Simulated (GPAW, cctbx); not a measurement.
# How far are the atoms of BaMg2V2 from free atoms?

Aim: compute the bonding part of the density of BaMg2V2, find which reflections carry it, and see how it biases an ordinary refinement.

The start was made by putting kin elements into a known structure type; the compound need not exist, or be stable, in this form. All numbers below are calculated.

### 1. Relax the structure

The density hangs on the geometry, so cell and atoms are relaxed first, with the symmetry held. The cutoff is set higher than for the density because stress converges slowly with plane waves.

Settings: GPAW 26.7.0, PBE, 570 eV, 5×5×3 k-points (along the axes of the calculation cell), Fermi–Dirac width 0.1 eV, spin-polarised, BFGS to 0.03 eV/Å.

```text
cell
1.0
     4.456000000    0.000000000    0.000000000
    -2.228000000    3.859009199    0.000000000
     0.000000000    0.000000000    7.712000000
Ba V Mg
1 2 2
Direct
0.000000000 0.000000000 0.000000000
0.333333333 0.666666667 0.279400000
0.666666667 0.333333333 0.720600000
0.333333333 0.666666667 0.625600000
0.666666667 0.333333333 0.374400000
```

```console
$ OMP_NUM_THREADS=1 mpirun -n 4 gpaw python run.py > gpaw.log
```

```text
BFGS:    0      -16.231795        1.101852
BFGS:    1      -16.298581        1.029779
BFGS:    2      -16.708286        0.438339
BFGS:    3      -16.784888        0.261526
...
BFGS:   38      -17.964249        0.141398
BFGS:   39      -17.966299        0.130451
BFGS:   40      -17.968392        0.081813
cell  3.1898 3.1898 13.3524  90.00 90.00 120.00
volume 117.655 A^3, largest force 0.047 eV/A, largest stress 0.12 GPa
```

The cell moved far, while the k-mesh and basis were chosen for the start, so the final shape may be somewhat biased.

After 40 steps the volume has changed by -11.3 % and the energy by -1.737 eV; the largest stress left is 0.12 GPa. The run stopped at its step limit, short of the threshold (last value 0.082 eV/Å), so the geometry is not fully relaxed. It took 18 min on 4 cores of Arm Neoverse V2 (shared host), peak memory 1.7 GiB.

Relaxed structure: P-3m1 (no. 164), a = 3.1898 Å, b = 3.1898 Å, c = 13.3524 Å, α = 90.00°, β = 90.00°, γ = 120.00°.

```csv
atom,mult.,x,y,z
Ba1,1,0,0,0
V1,2,1/3,2/3,0.2291
Mg1,2,1/3,2/3,0.5988
```

### 2. Density and charge transfer

X-rays see the whole electron density, so the PAW density is rebuilt with its core regions. Subtracting spherical free atoms from the same code cancels the cores and leaves the deformation density Δρ, the part due to bonding.

Settings: PBE, 450 eV, 8×8×2 k-points (along the axes of the calculation cell), Fermi–Dirac width 0.1 eV, spin-polarised; primitive cell of 5 atoms.

```console
$ OMP_NUM_THREADS=1 mpirun -n 4 gpaw python run.py > gpaw.log
```

```text
|iter:   1|       0s |  -18.078300 | +0.51 |       |  +4.0300|
|iter:   2|       1s |  -18.187528 | -0.36 | -1.10 |  +4.0563|
|iter:   3|       3s |  -17.986168 | -1.34 | -1.21 |  +4.0470|
...
|iter:  17|      24s |  -17.733942c| -6.52 | -4.07c|  +5.0278|
|iter:  18|      25s |  -17.733938c| -7.09 | -4.29c|  +5.0308|
|iter:  19|      26s |  -17.733933c| -7.51c| -4.69c|  +5.0315|
```

```text
grid (32, 32, 140)  electrons 126.000  moved by bonding 0.696 e
deformation density beyond 0.5 A of the nuclei: max 0.139, min -0.094 e/A^3
atom        x       y       z   Voronoi charge  moment
Ba1    0.0000  0.0000  0.0000     -0.064      -0.05
V 2    0.3333  0.6667  0.2291     -0.028       2.10
V 3    0.6667  0.3333  0.7709     -0.028       2.10
Mg4    0.3333  0.6667  0.5987      0.060      -0.01
Mg5    0.6667  0.3333  0.4013      0.060      -0.01
mean inner potential of superposed free atoms 17.413 V
total magnetic moment 5.031 muB
```

Deformation density in a plane through the shortest contact of the V atom at the origin, in 0.01 e/Å³ (clipped at ±99); x from -1.6 to 4.5 Å, y from 2.4 down to -2.4 Å:

```text
  .   5   0   1   1  -2  -1   .   0  -3  -1   1   1   1   0   0
  3  -1   0   2   2  -1  -3  -3  -3  -2   0   1   1   1   0  -1
 -2  -1   1   2   2   1   0  -1  -1   0   0   0   1   1   1  -1
  0   0   0   0   1   1   1   1   1   0  -1  -1  -1   0   1   0
  0   0  -1  -1   2   1   1   1   1  -1  -3  -3  -3  -1   1   1
  0  -1  -1   3   .   8   1   1   0  -2  -1   .   0  -3   0   1
 -1  -1   3   .   .   .   2   1   0  -2  -1   .   .  -3  -1   1
  0  -1   1   9   .   3   0   1   1  -1  -2   .   0  -3  -1   1
  0   0  -1   0   1  -2   0   2   2   1  -2  -3  -3  -2   0   1
  0   0  -1  -1  -1   0   1   1   2   1   0   0   0   0   0   0
  1   0   0   0   0   0   0   0   0   1   1   1   1   0  -1  -2
  1   0   0   0   0   0  -1  -1   4   4   0   1   1  -1  -3  -2
 -5  -2  -1   0   0  -1  -1   6   .   3   3   1   1  -2  -2   .
```

Atoms in or within 0.15 Å of the plane: V (0.0, 0.0), Mg (3.0, 0.0) Å. Dots mark points within about 0.45 Å of a nucleus; large values next to them are atomic features.

Ba gains most (-0.06 e) and Mg loses most (+0.06 e), which isn't the order of electronegativity: valence and coordination count too, and Voronoi cells cut space at the midplane whatever the atoms' sizes. Along the shortest contact from the V atom at the map's origin, V–Mg at 2.95 Å, Δρ is +0.01 e/Å³ at the midpoint and highest, +0.07, 0.58 Å from V (points within 0.5 Å of a nucleus left out): little piles up between the atoms, as is usual in a metallic crystal, which this run finds. At the midpoints of other shortest contacts it is +0.01 (V–V, 3.19 Å), 0.00 (Mg–Mg, 3.19 Å) and +0.01 (Ba–Ba, 3.19 Å) e/Å³. Point values carry grid noise of about 0.01 e/Å³. The cell's moment is 5.03 μB; the largest inside an atomic sphere is 2.10 μB. The run needed 19 iterations, 33 s.

### 3. From the density to structure factors

The Fourier components of Δρ, added to those of the free atoms, give the static X-ray structure factors; the Mott–Bethe relation turns them into the Fourier components V of the potential that fast electrons feel.

```text
static structure factors of the conventional cell: F in electrons, V (Mott-Bethe) in volts
   h  k  l      d  |F| table  |F| free   |F| DFT   change   |V| free  |V| DFT  change %
   0  0  1 13.3524    41.863    41.895    42.033    0.138     4.156    3.201    -23.0
   0  0  2  6.6762    18.592    18.630    18.541   -0.090     1.250    1.405     12.4
   0  0  3  4.4508    40.795    40.860    41.002    0.143     3.371    3.261     -3.3
   0  0  4  3.3381    65.143    65.086    65.276    0.190     5.103    5.020     -1.6
   1  0  0  2.7624    19.195    19.259    19.186   -0.072     0.518    0.539      4.1
   1  0 -1  2.7052    71.592    71.501    71.368   -0.133     5.320    5.358      0.7
   1  0  1  2.7052    29.543    29.658    29.509   -0.149     1.621    1.663      2.6
   0  0  5  2.6705    84.493    84.415    84.091   -0.324     6.566    6.656      1.4
   1  0  2  2.5526    36.442    36.434    36.467    0.034     2.003    1.994     -0.4
   1  0 -2  2.5526    80.671    80.575    80.376   -0.199     6.029    6.079      0.8
   1  0  3  2.3471    88.411    88.268    88.022   -0.246     6.400    6.452      0.8
   1  0 -3  2.3471     6.917     7.052     7.149    0.097     0.508    0.529      4.1
   0  0  6  2.2254     6.053     6.208     6.372    0.164     0.526    0.557      6.0
   1  0  4  2.1282    40.168    40.203    40.137   -0.065     2.224    2.236      0.5
```

The largest X-ray change is -0.32 e on 005, 0.4 % of |F|. For electrons V goes as (Z − F)/g², so a change of F counts against Z − F, which is small at low angle and wherever the atoms' terms cancel: |V| of 001 moves by -23.0 % (4.16 to 3.20 V) against +0.3 % in |F|. The last three rows still change by up to 0.16 e; the table stops while the angles are still low. The tabulated Hartree–Fock atoms differ from the free DFT atoms by up to 0.16 e, so the choice of reference atom matters too.

### 4. How cheap can the run be?

Cutoff and k-mesh: one is changed at a time, to find what the result needs.

| run | ΔF 005 (e) | ΔF 103 (e) | ΔF 1 0 -2 (e) | q(Ba) (e) | moved (e) | time |
| --- | --- | --- | --- | --- | --- | --- |
| 450 eV 8×8×2 | -0.324 | -0.246 | -0.199 | -0.064 | 0.696 | 33 s |
| 250 eV 8×8×2 | -0.331 | -0.260 | -0.209 | -0.064 | 0.703 | 18 s |
| 350 eV 8×8×2 | -0.325 | -0.250 | -0.202 | -0.064 | 0.690 | 24 s |
| 750 eV 8×8×2 | -0.323 | -0.246 | -0.200 | -0.065 | 0.700 | 83 s |
| 450 eV 3×3×1 | -0.341 | -0.300 | -0.223 | -0.080 | 0.789 | 11 s |
| 450 eV 5×5×1 | -0.380 | -0.241 | -0.199 | -0.056 | 0.699 | 14 s |

Within 0.01 e of the base on all three: 350 eV 8×8×2 and 750 eV 8×8×2. The largest error, 0.056 e, comes with 450 eV 5×5×1. The moved charge is off by up to 13 % among these runs. The run marked unsound (smearing far too wide) gave no density. Times are from shared hosts.

### 5. What a spherical-atom refinement makes of it

Routine crystallography fits spherical atoms. To see the bias, intensities are simulated from tabulated atoms plus the DFT change ΔF, so that bonding alone can misfit (7584 reflections of the full sphere, merged to the counts below, to 0.4 Å, 1 % proportional noise plus counting noise, assumed isotropic U as listed, Δρ smeared by the mean U) and refined with cctbx over different ranges.

```csv
range,data,R1,GooF,U Ba1 (true 0.0044),U V1 (true 0.0061),U Mg1 (true 0.0074),largest shift (Å),"Δρ max, min (e/Å³)"
all data,824,0.0037,0.99,0.0044,0.0061,0.0074,0.0003,"0.28, -0.31"
"low resolution, d > 0.84",117,0.0026,1.01,0.0043,0.0061,0.0072,0.0001,"0.09, -0.07"
"high order, d < 0.75",667,0.0041,0.97,0.0044,0.0061,0.0074,0.0003,"0.21, -0.27"
"occupancies free, d > 0.7",186,0.0029,1.06,0.0043,0.0061,0.0073,0.0000,"0.11, -0.11"
```

With all data GooF is 0.99, so at this noise the bonding hardly shows; the top residual peak lies 0.49 Å from V and 3.16 Å from Ba. No U is off by more than 3 s.u. at low resolution. With Ba1 held at 1 and the scale free, the other occupancies refine to V1 1.001(0.001) and Mg1 0.998(0.002), within three s.u. of full.

### 6. Answer

Bonding moves 0.70 e in the primitive cell of BaMg2V2 and changes the structure factors of the conventional cell in the table above by at most 0.32 e (005, 0.4 %), and among reflections above 2 % of the strongest by up to 2.6 % (006). The shortest bond, V–Mg, has Δρ = +0.01 e/Å³ at its midpoint, with no localised bond charge. Within 0.01 e of the base on all three: 350 eV 8×8×2 and 750 eV 8×8×2. The largest error, 0.056 e, comes with 450 eV 5×5×1. The moved charge is off by up to 13 % among these runs. With all data GooF is 0.99, so at this noise the bonding hardly shows. Limits: static density, frozen cores, no spin–orbit coupling; relaxation unfinished; a ferromagnetic start is the only order tried, and the real ground state may be antiferromagnetic or insulating.

[Outputs are excerpts: Python notices, other lines and further rows are left out; steps that failed or that the build refused (PBEsol, TPSS) are not shown.]

[Logs are printed without paths, hosts, clocks, repeated set-up lines and the standing remarks that a program may print on its own settings, such as how far it seeks lower states.]
